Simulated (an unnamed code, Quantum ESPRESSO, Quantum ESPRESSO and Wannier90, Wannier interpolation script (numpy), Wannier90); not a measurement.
# honeycomb sheet of PSb: spin Hall conductivity from Wannier functions

Wanted: a Wannier model of honeycomb sheet of PSb with spin–orbit coupling and its spin Hall conductivity.

Main program and level: Quantum ESPRESSO and Wannier90; PBE, plane waves, spinors with spin–orbit coupling; Wannier interpolation.

## (1) The structure

The cell holds 2 atoms: 1 P and 1 Sb. Its edges and angles: a = 3.504 Å, b = 3.504 Å, c = 14.400 Å, α = 90.0°, β = 90.0°, γ = 120.0°. own sheet built from covalent radii, 13 A of vacuum; start for a relaxation. Vacuum lies along c.

 

## (2) Coarse relaxation

The built sheet is only a guess, so atoms and in-plane cell are relaxed first, cheaply: no spin–orbit coupling and a coarse mesh. The height of the cell is held.

Input file input.yaml:

```yaml
crystal:
  lattice:
    - [3.503541, 0.0, 0.0]
    - [-1.751771, 3.034156, 0.0]
    - [0.0, 0.0, 14.4]
  atoms:
    - { symbol: P, position: [0.33333333, 0.66666667, 0.54861111] }
    - { symbol: Sb, position: [0.66666667, 0.33333333, 0.45138889] }
kpoints:
  mp_grid: { grid: [6, 6, 1] }
scf:
  occupations: { method: fermi_dirac, width: 0.05 }
  max_iter: 100
hamiltonian:
  xc: pbe
relax:
  adjacent_minimum: "off"
  f_tol: 0.05
  max_steps: 40
  cell: { fix: [c, alpha, beta] }
```

The run is started by

```sh
$ dft run input.yaml --threads 4 --pin off --max-ram 10240MiB --backend cpu --events-out ev --progress --plain --runs-dir out
```

Numbers of over 12 decimals in the logs are rounded to 6 here.

The program printed:

```text
Engine: dft, aarch64-unknown-linux-gnu
Pseudopotentials: kind: paw
Pseudopotential: P, paw, valence charge 5, recommended cutoff 420 eV (normal), P.paw
Pseudopotential: Sb, paw, valence charge 15, recommended cutoff 420 eV (normal), Sb.paw
Functional definition: PBE
  parameter kappa = 0.804
  parameter beta = 0.066725
  exchange = pbe_x(kappa = kappa, mu = beta*pi^2/3)
[...]
--- Relaxed structure (4 steps of the walk, 4 accepted, 1 SCFs on fresh bases) ---
  F+E_penalty+E_count = -7239.88043901 eV   max|allowed force component| = 3.358e-2 eV/Å   (the final SCF, on the basis selected at the relaxed cell)
  cell:  # Å, volume = 174.3391 Å³
    - [3.738960, 3.080725297946948e-7, 0]
    - [-1.869480, 3.238034, 0]
    - [0, 0, 14.4]
  atoms:
    - { symbol: P, position: [0.333333, 0.666667, 0.549555] }
    - { symbol: Sb, position: [0.666667, 0.333333, 0.450445] }
[key lines of the parts left out:]
SCF converged after 7 iterations
Free energy (F): -7239.880439 eV
Fermi energy:    -0.909665 eV
P = ⅓ Tr σ = 0.0365 GPa (0.365 kbar)
```

Elapsed: 2.2 s, on 4 threads of Arm Neoverse V2, shared host; peak memory 0.38 GiB.

Step by step:

```tsv
step	energy less that of the first step (eV)	largest force component (eV/Å)	pressure (GPa)	volume (Å³)
1	0.0000	1.5361	3.70	153.08
2	-0.2606	0.3141	0.26	168.09
3	-0.2624	0.4852	0.07	178.42
4	-0.2792	0.0344	0.02	174.34
5*	-0.2813	0.0336	0.04	174.34
```

Relaxation steps marked * repeat the geometry before them on a plane-wave basis chosen anew for their cell, so energy and pressure can jump there.

Forces are held to the 6 operations that the run works with; a distortion that breaks them can't arise in this run.

```tsv
cell as run	before	after	change
a (Å)	3.504	3.739	+6.7 %
b (Å)	3.504	3.739	+6.7 %
```

The atoms that moved most (Å, along periodic axes as changes of fractional coordinates times the final cell, across vacuum about the mean position):

```tsv
atom	dx	dy	dz	length
P1	0.000	0.000	0.014	0.014
Sb2	0.000	0.000	-0.014	0.014
```

Final coordinates:

```cif
data_structure
_symmetry_space_group_name_H-M 'P 1'
_symmetry_Int_Tables_number 1
_cell_length_a 3.7390
_cell_length_b 3.7390
_cell_length_c 14.4000
_cell_angle_alpha 90.000
_cell_angle_beta 90.000
_cell_angle_gamma 120.000
_cell_volume 174.34
loop_
_atom_site_label
_atom_site_type_symbol
_atom_site_fract_x
_atom_site_fract_y
_atom_site_fract_z
_atom_site_occupancy
P1 P 0.33333 0.66667 0.54955 1
Sb2 Sb 0.66667 0.33333 0.45045 1
```

## (3) Relaxation

A finer mesh and a tighter force limit carry the relaxation on; a new start also renews the basis for the changed cell.

Input file input.yaml:

```yaml
crystal:
  lattice:
    - [3.7389601562, 3.081e-07, 0.0]
    - [-1.8694803449, 3.238034325, 0.0]
    - [0.0, 0.0, 14.4]
  atoms:
    - { symbol: P, position: [0.3333333333, 0.6666666667, 0.5495547632] }
    - { symbol: Sb, position: [0.6666666667, 0.3333333333, 0.4504452368] }
kpoints:
  mp_grid: { grid: [7, 7, 1] }
scf:
  occupations: { method: fermi_dirac, width: 0.05 }
  max_iter: 100
hamiltonian:
  xc: pbe
relax:
  adjacent_minimum: "off"
  f_tol: 0.01
  max_steps: 60
  cell: { fix: [c, alpha, beta] }
```

The program printed:

```text
[...]
Crystal: 2 atoms, lattice volume = 174.339 Å³
Basis set: ecut = 420 eV, 3421 PW (Γ), exchange–correlation on 50×50×200 points (8 copies of the dense FFT grid, shifted against one another)
Bands: 14, of which v1, the nominal top of the filled ones, is band 10 counted from 1 (9 counted from 0)
Symmetry: 6 space group operations
[...]
k-points: 8 of 49 (time reversal used)
[...]
-0.000000      -0.000949       0.000000
        0.000000       0.000000      -0.002909
  P = ⅓ Tr σ = -0.0016 GPa (-0.016 kbar)
--- Relaxed structure (3 steps of the walk, 2 accepted, 1 SCFs on fresh bases) ---
[...]
cell:  # Å, volume = 174.1916 Å³
    - [3.737379, 3.079567330572435e-7, 0]
    - [-1.868690, 3.236665, 0]
    - [0, 0, 14.4]
  atoms:
    - { symbol: P, position: [0.333333, 0.666667, 0.549707] }
    - { symbol: Sb, position: [0.666667, 0.333333, 0.450293] }
[key lines of the parts left out:]
SCF converged after 6 iterations
Free energy (F): -7239.889444 eV
Fermi energy:    -0.875501 eV
```

Elapsed: 2.1 s, on 4 threads; peak memory 0.38 GiB; 7 s of CPU time.

Little changed from the start: no atom moved by 0.005 Å and no cell edge by 0.1 %.

The relaxations use PAW potentials, the runs below norm-conserving ones.

## (4) The state with spin–orbit coupling

Without spin–orbit coupling the spin Hall conductivity of a non-magnetic crystal vanishes, so the run uses two-component states. It also sets the energy scale for the windows of the Wannier step.

Input file scf.in:

```
&control
  calculation = 'scf', prefix = 'w', outdir = './tmp', pseudo_dir = './pseudo'
/
&system
  ibrav = 0, nat = 2, ntyp = 2
  ecutwfc = 68
  occupations = 'smearing', smearing = 'fd', degauss = 0.003675
  nbnd = 29
  noncolin = .true., lspinorb = .true.
/
&electrons
  conv_thr = 1e-09, mixing_beta = 0.4, mixing_mode = 'plain', electron_maxstep = 100
/
CELL_PARAMETERS angstrom
 3.73737860 0.00000031 -0.00000000
 -1.86868957 3.23666466 -0.00000000
 -0.00000000 -0.00000000 14.40000000
ATOMIC_SPECIES
 P 1.0 P.upf
 Sb 1.0 Sb.upf
ATOMIC_POSITIONS crystal
 P 0.33333333 0.66666667 0.54970721
 Sb 0.66666667 0.33333333 0.45029279
K_POINTS automatic
 7 7 1 0 0 0
```

The run is started by

```sh
$ OMP_NUM_THREADS=1 mpirun -n 4 pw.x -nk 4 -in scf.in > scf.out
```

The program printed:

```text
[excerpt: banner, timings and solver notes left out]
Program PWSCF v.7.5 starts
     bravais-lattice index     =            0
     lattice parameter (alat)  =       7.0626  a.u.
     unit-cell volume          =    1175.5035 (a.u.)^3
     number of atoms/cell      =            2
     number of atomic types    =            2
     number of electrons       =        20.00
     number of Kohn-Sham states=           29
     kinetic-energy cutoff     =      68.0000  Ry
     charge density cutoff     =     272.0000  Ry
     scf convergence threshold =      1.0E-09
     mixing beta               =       0.4000
     number of iterations used =            8  plain     mixing
     Exchange-correlation= PBE
                           (   1   4   3   4   0   0   0)
     Non magnetic calculation with spin-orbit
     celldm(1)=   7.062622  celldm(2)=   0.000000  celldm(3)=   0.000000
     celldm(4)=   0.000000  celldm(5)=   0.000000  celldm(6)=   0.000000
     crystal axes: (cart. coord. in units of alat)
               a(1) = (   1.000000   0.000000  -0.000000 )
               a(2) = (  -0.500000   0.866025  -0.000000 )
               a(3) = (  -0.000000  -0.000000   3.852968 )
     reciprocal axes: (cart. coord. in units 2 pi/alat)
               b(1) = (  1.000000  0.577350  0.000000 )
               b(2) = ( -0.000000  1.154701  0.000000 )
               b(3) = (  0.000000  0.000000  0.259540 )
     PseudoPot. # 1 for P  read from file:
     ./pseudo/P.upf
     Pseudo is Norm-conserving + core correction, Zval =  5.0
     Generated using ONCVPSP code by D. R. Hamann
     PseudoPot. # 2 for Sb read from file:
     ./pseudo/Sb.upf
     Pseudo is Norm-conserving + core correction, Zval = 15.0
     Generated using ONCVPSP code by D. R. Hamann
     atomic species   valence    mass     pseudopotential
     P                 5.00     1.00000     P ( 1.00)
     Sb               15.00     1.00000     Sb( 1.00)
      6 Sym. Ops. (no inversion) found
   Cartesian axes
     site n.     atom                  positions (alat units)
         1        P      tau(   1) = (  -0.0000001   0.5773503   2.1180043  )
         2        Sb     tau(   2) = (   0.5000000   0.2886752   1.7349637  )
     number of k points=     8  Fermi-Dirac smearing, width (Ry)=  0.0037
                       cart. coord. in units 2pi/alat
        k(    1) = (   0.0000000   0.0000000   0.0000000), wk =   0.0204082
        k(    2) = (  -0.0000000   0.1649572   0.0000000), wk =   0.1224490
[... cut ...]
    -3.3263  -3.2990  -2.6850  -2.6095   0.1551   0.2231   1.6393   1.7074
     2.8438   2.8478   4.4422   4.4497   5.7723
          k = 0.1429 0.2474 0.0000 ( 11121 PWs)   bands (ev):
   -30.6894 -30.6883 -30.6213 -30.6199 -29.4649 -29.4635 -29.4056 -29.4047
   -29.3749 -29.3734 -13.1230 -13.1058  -7.8355  -7.8215  -4.4499  -4.2497
    -3.3169  -3.1351  -1.8265  -1.7511   1.0613   1.1600   1.9192   2.0721
     2.8712   3.0091   4.1180   4.1382   4.4650
          k = 0.1429 0.4124 0.0000 ( 11147 PWs)   bands (ev):
   -30.6876 -30.6851 -30.6213 -30.6201 -29.4616 -29.4586 -29.4081 -29.4059
   -29.3726 -29.3716 -12.1872 -12.1639  -8.6998  -8.6840  -4.8512  -4.6911
    -4.0938  -3.9990  -2.2232  -2.1088   0.8031   0.8836   1.9591   2.0203
     2.6135   2.7316   4.7814   4.8262   5.4022
          k = 0.1429 0.5774 0.0000 ( 11104 PWs)   bands (ev):
   -30.6865 -30.6833 -30.6207 -30.6199 -29.4598 -29.4562 -29.4088 -29.4059
   -29.3710 -29.3706 -11.3784 -11.3592  -9.6304  -9.6236  -4.9801  -4.8059
    -3.8801  -3.6997  -2.8636  -2.8288   0.8215   0.8883   1.7916   2.0675
     2.3849   2.5336   4.6114   4.6346   6.7012
          k = 0.2857 0.4949 0.0000 ( 11105 PWs)   bands (ev):
   -30.6866 -30.6821 -30.6211 -30.6198 -29.4595 -29.4541 -29.4102 -29.4059
   -29.3712 -29.3706 -11.2118 -11.1780  -9.6328  -9.6153  -5.5495  -5.3527
    -3.9046  -3.7433  -2.7982  -2.6948   0.4489   0.5837   2.1234   2.2871
     3.1963   3.3045   5.8017   5.8144   6.1665
     the Fermi energy is    -0.7897 ev
!    total energy              =    -195.67179576 Ry
     estimated scf accuracy    <          3.6E-10 Ry
     smearing contrib. (-TS)   =      -0.00000000 Ry
     internal energy E=F+TS    =    -195.67179576 Ry
     The total energy is F=E-TS. E is the sum of the following terms:
     one-electron contribution =    -414.07611328 Ry
     hartree contribution      =     209.79265927 Ry
     xc contribution           =     -49.45443188 Ry
     ewald contribution        =      58.06609012 Ry
     convergence has been achieved in  11 iterations
     XML data file, charge density, pseudopotentials, collected wavefunctions
     Called by init_run:
     Called by electrons:
     Called by c_bands:
     Called by *egterg:
     Called by h_psi:
     General routines
     Parallel routines
=------------------------------------------------------------------------------=
   JOB DONE.
=------------------------------------------------------------------------------=
=------------------------------------------------------------------------------=
   JOB DONE.
=------------------------------------------------------------------------------=
```

This step gave:

```
Fermi energy : -0.7897 eV
```

The run, held to time reversal, converged; its Fermi energy lies at -0.79 eV on this program's zero.

## (5) States along a path

A path that lies mostly off the mesh serves as the test of the interpolation.

Input file bands.in:

```
&control
  calculation = 'bands', prefix = 'w', outdir = './tmp', pseudo_dir = './pseudo', verbosity = 'low'
/
&system
  ibrav = 0, nat = 2, ntyp = 2
  ecutwfc = 68
  occupations = 'smearing', smearing = 'fd', degauss = 0.003675
  nbnd = 29
  noncolin = .true., lspinorb = .true.
/
&electrons
  conv_thr = 1e-09, mixing_beta = 0.4, mixing_mode = 'plain', electron_maxstep = 100, diago_full_acc = .true.
/
CELL_PARAMETERS angstrom
 3.73737860 0.00000031 -0.00000000
 -1.86868957 3.23666466 -0.00000000
 -0.00000000 -0.00000000 14.40000000
ATOMIC_SPECIES
 P 1.0 P.upf
 Sb 1.0 Sb.upf
ATOMIC_POSITIONS crystal
 P 0.33333333 0.66666667 0.54970721
 Sb 0.66666667 0.33333333 0.45029279
K_POINTS crystal_b
4
 0.00000000 0.00000000 0.00000000 10
 0.50000000 0.00000000 -0.00000000 10
 0.33333333 0.33333333 -0.00000000 10
 0.00000000 0.00000000 0.00000000 10
```

The run is started by

```sh
$ OMP_NUM_THREADS=1 mpirun -n 4 pw.x -nk 4 -in bands.in > bands.out
```

The program printed:

```text
[excerpt: banner, timings and solver notes left out]
[banner, memory and clock lines left out]
     bravais-lattice index     =            0
     lattice parameter (alat)  =       7.0626  a.u.
     unit-cell volume          =    1175.5035 (a.u.)^3
     number of atoms/cell      =            2
     number of atomic types    =            2
     number of electrons       =        20.00
     number of Kohn-Sham states=           29
     kinetic-energy cutoff     =      68.0000  Ry
     charge density cutoff     =     272.0000  Ry
     Exchange-correlation= PBE
[...]
-1.9330  -1.9132  -1.7504  -1.7145   0.8875   0.9253   1.7423   1.8348
     2.1846   2.2439   3.3415   3.3459   3.7392
          k = 0.0000 0.0000 0.0000 ( 11135 PWs)   bands (ev):
   -30.6925 -30.6925 -30.6205 -30.6205 -29.4701 -29.4701 -29.4026 -29.4026
   -29.3768 -29.3768 -13.8788 -13.8788  -7.7706  -7.7706  -2.0603  -2.0603
    -1.7273  -1.7273  -1.5916  -1.5916   0.6094   0.6094   1.8010   1.8010
     2.1991   2.1991   3.2886   3.2886   3.6910
     XML data file, pseudopotentials, collected wavefunctions
```

## (6) Non-self-consistent run

This interface needs every point of a uniform mesh, without symmetry, and many empty states for the outer window.

Input file nscf.in:

```
&control
  calculation = 'nscf', prefix = 'w', outdir = './tmp', pseudo_dir = './pseudo', verbosity = 'low'
/
&system
  ibrav = 0, nat = 2, ntyp = 2
  ecutwfc = 68
  occupations = 'smearing', smearing = 'fd', degauss = 0.003675
  nbnd = 64
  noncolin = .true., lspinorb = .true.
  nosym = .true., noinv = .true.
/
&electrons
  conv_thr = 1e-09, mixing_beta = 0.4, mixing_mode = 'plain', electron_maxstep = 100, diago_full_acc = .true.
/
CELL_PARAMETERS angstrom
 3.73737860 0.00000031 -0.00000000
 -1.86868957 3.23666466 -0.00000000
 -0.00000000 -0.00000000 14.40000000
ATOMIC_SPECIES
 P 1.0 P.upf
 Sb 1.0 Sb.upf
ATOMIC_POSITIONS crystal
 P 0.33333333 0.66666667 0.54970721
 Sb 0.66666667 0.33333333 0.45029279
K_POINTS crystal
16
 0.0000000000 0.0000000000 0.0000000000 0.06250000
 0.0000000000 0.2500000000 0.0000000000 0.06250000
 0.0000000000 0.5000000000 0.0000000000 0.06250000
 ... (the rest of the uniform mesh)
```

The run is started by

```sh
$ OMP_NUM_THREADS=1 mpirun -n 4 pw.x -nk 4 -in nscf.in > nscf.out
```

The program printed:

```text
[excerpt: banner, timings and solver notes left out]
[banner, memory and clock lines left out]
     bravais-lattice index     =            0
     lattice parameter (alat)  =       7.0626  a.u.
     unit-cell volume          =    1175.5035 (a.u.)^3
     number of atoms/cell      =            2
     number of atomic types    =            2
     number of electrons       =        20.00
     number of Kohn-Sham states=           64
     kinetic-energy cutoff     =      68.0000  Ry
     charge density cutoff     =     272.0000  Ry
[...]
3.1499   3.3011   5.2330   5.2728   5.9350   5.9744   6.0497   6.0721
     6.4033   6.4230   7.0800   7.1010   8.4717   8.4938   8.8781   8.8889
     9.0800   9.0975   9.5475   9.5886   9.9628   9.9732  10.0895  10.0973
    10.6271  10.7207  11.3245  11.3771  11.8741  11.9221  12.0789  12.0801
    12.4062  12.4491  13.0101  13.0161  13.0863  13.0953  13.1762  13.2101
     the Fermi energy is    -0.7261 ev
     (compare with:    -0.7897 eV, computed in scf)
     XML data file, pseudopotentials, collected wavefunctions
```

Hardware: 4 MPI ranks.

## (7) Overlaps, projections and spin matrices

Overlaps between neighbouring points give spreads and the position operator; the spin matrices serve the spin current.

Input file pw2wan.in:

```
&inputpp
  outdir = './tmp', prefix = 'w', seedname = 'w'
  write_mmn = .true., write_amn = .true., write_spn = .true., spn_formatted = .true.
/
```

The run is started by

```sh
$ OMP_NUM_THREADS=1 mpirun -n 4 pw2wannier90.x -in pw2wan.in > pw2wannier90.out
```

The program printed:

```text
[excerpt: banner, timings and solver notes left out]
[banner, memory and clock lines left out]
     Reading nscf_save data
     ./tmp/w.save/
     IMPORTANT: XC functional enforced from input :
     Exchange-correlation= PBE
                           (   1   4   3   4   0   0   0)
     Any further DFT definition will be discarded
     Please, verify this is what you really want
     Reading collected, re-writing distributed wavefunctions
      Spin CASE ( non-collinear )
  Wannier mode is: standalone
  -----------------
  *** Reading nnkp
  -----------------
[...]
-0.000005    0.577353    2.118015  1  1  1    1.000000
[... cut ...]
  *** Compute  A projections
  Number of local k points =       16
  AMN calculated
  ---------------
  *** Compute  M
  ---------------
  Number of local k points =       16
  MMN calculated
  ------------------
  *** Compute  Spin
  ------------------
  Number of local k points =       16
  SPIN calculated
  *** Orbital terms are not computed
  *** SHC terms are not computed
  ----------------
  *** Write bands
  ----------------
  *** Plot info is not printed
  *** Parity info is not printed
  ------------
  *** Stop pp
  ------------
     Internal routines:
     Internal routines:
```

(Part 1 of 3 ends here.)

[Logs and program files are shortened in this print: banners, set-up blocks, solver, clock and traceback lines can be left out without a mark of their own.]

[Logs are printed without paths, hosts, clocks, repeated set-up lines and the standing remarks that a program may print on its own settings, such as how far it seeks lower states.]

[Hosts, paths, dates, database ids (printed as entryN), source tags and the programs' standing remarks are cut or masked in the printed files.]

[Where a cell is said to come from a database of computed structures, the database is the Materials Project.]

[Lattice constants of own cells that a recipe calls measured were typed without a cited source.]
